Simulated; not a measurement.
Entries from a set of simulations; values are calculated unless marked as measured.

## Simulated STM of Pb(100)-(3x1) missing row

The cell holds 11 atoms: 11 Pb. Cell: a = 10.501 Å, b = 3.500 Å, c = 24.425 Å, α = 90.0°, β = 90.0°, γ = 90.0°. Vacuum lies along c.

```yaml
method: plane-wave DFT, PBE-D3(BJ), built-in PAW; Tersoff-Hamann images (and 4 further levels or steps)
program: unnamed code
settings_of_one_run: cutoff 420 eV, 6×18×1 k-mesh, Fermi-Dirac occupations, smearing width 0.05 eV, surface Pb(100)-(3x1) missing row, biases (-0.05, -0.4, -1.2, 0.05, 0.4, 1.2) V, heights (3, 5) Å, PAW set soft 2
cost: 6 runs, 10 min in all on 4 threads of AMD EPYC 7R13 (Zen 3), shared host (the runs of this entry)
notes: The program’s warnings: published levels not confirmed and xc potential rough in thin density. Windows of 0.1 eV or less hold few states of the mesh, so their images are sensitive to sampling. The in-plane cell was held at the value typed in, not relaxed. Spin-orbit coupling is left out, which matters for the bands of elements this heavy.
work_function: 3.72 eV
filled_states_sample_bias_minus_0p05_v_setpoint_the_mean_density_at_5_a: corrugation 2.2 Å, highest over Pb
filled_states_sample_bias_minus_0p4_v_setpoint_the_mean_density_at_5_a: corrugation 1.6 Å, highest over Pb
filled_states_sample_bias_minus_1p2_v_setpoint_the_mean_density_at_5_a: corrugation 1.4 Å, highest 0.8 Å off the nearest upper atom (Pb)
empty_states_sample_bias_plus_0p05_v_setpoint_the_mean_density_at_5_a: corrugation 1.7 Å, highest over Pb
empty_states_sample_bias_plus_0p4_v_setpoint_the_mean_density_at_5_a: corrugation 1.3 Å, highest over Pb
empty_states_sample_bias_plus_1p2_v_setpoint_the_mean_density_at_5_a: corrugation 0.74 Å, highest over Pb
```

The bright spots lie over Pb or, by bias and height, over a point to the side of Pb in the filled states and over Pb in the empty states, with corrugations from 0.74 to 2.2 Å. Between 3 and 5 Å the density falls as exp(−2κz) with κ from 0.95 to 1.12 Å⁻¹, so the current drops by a factor of 6.6 to 9.4 per ångström.

[Logs are printed without paths, hosts, clocks, repeated set-up lines and the standing remarks that a program may print on its own settings, such as how far it seeks lower states.]

[Hosts, paths, dates, database ids (printed as entryN), source tags and the programs' standing remarks are cut or masked in the printed files.]
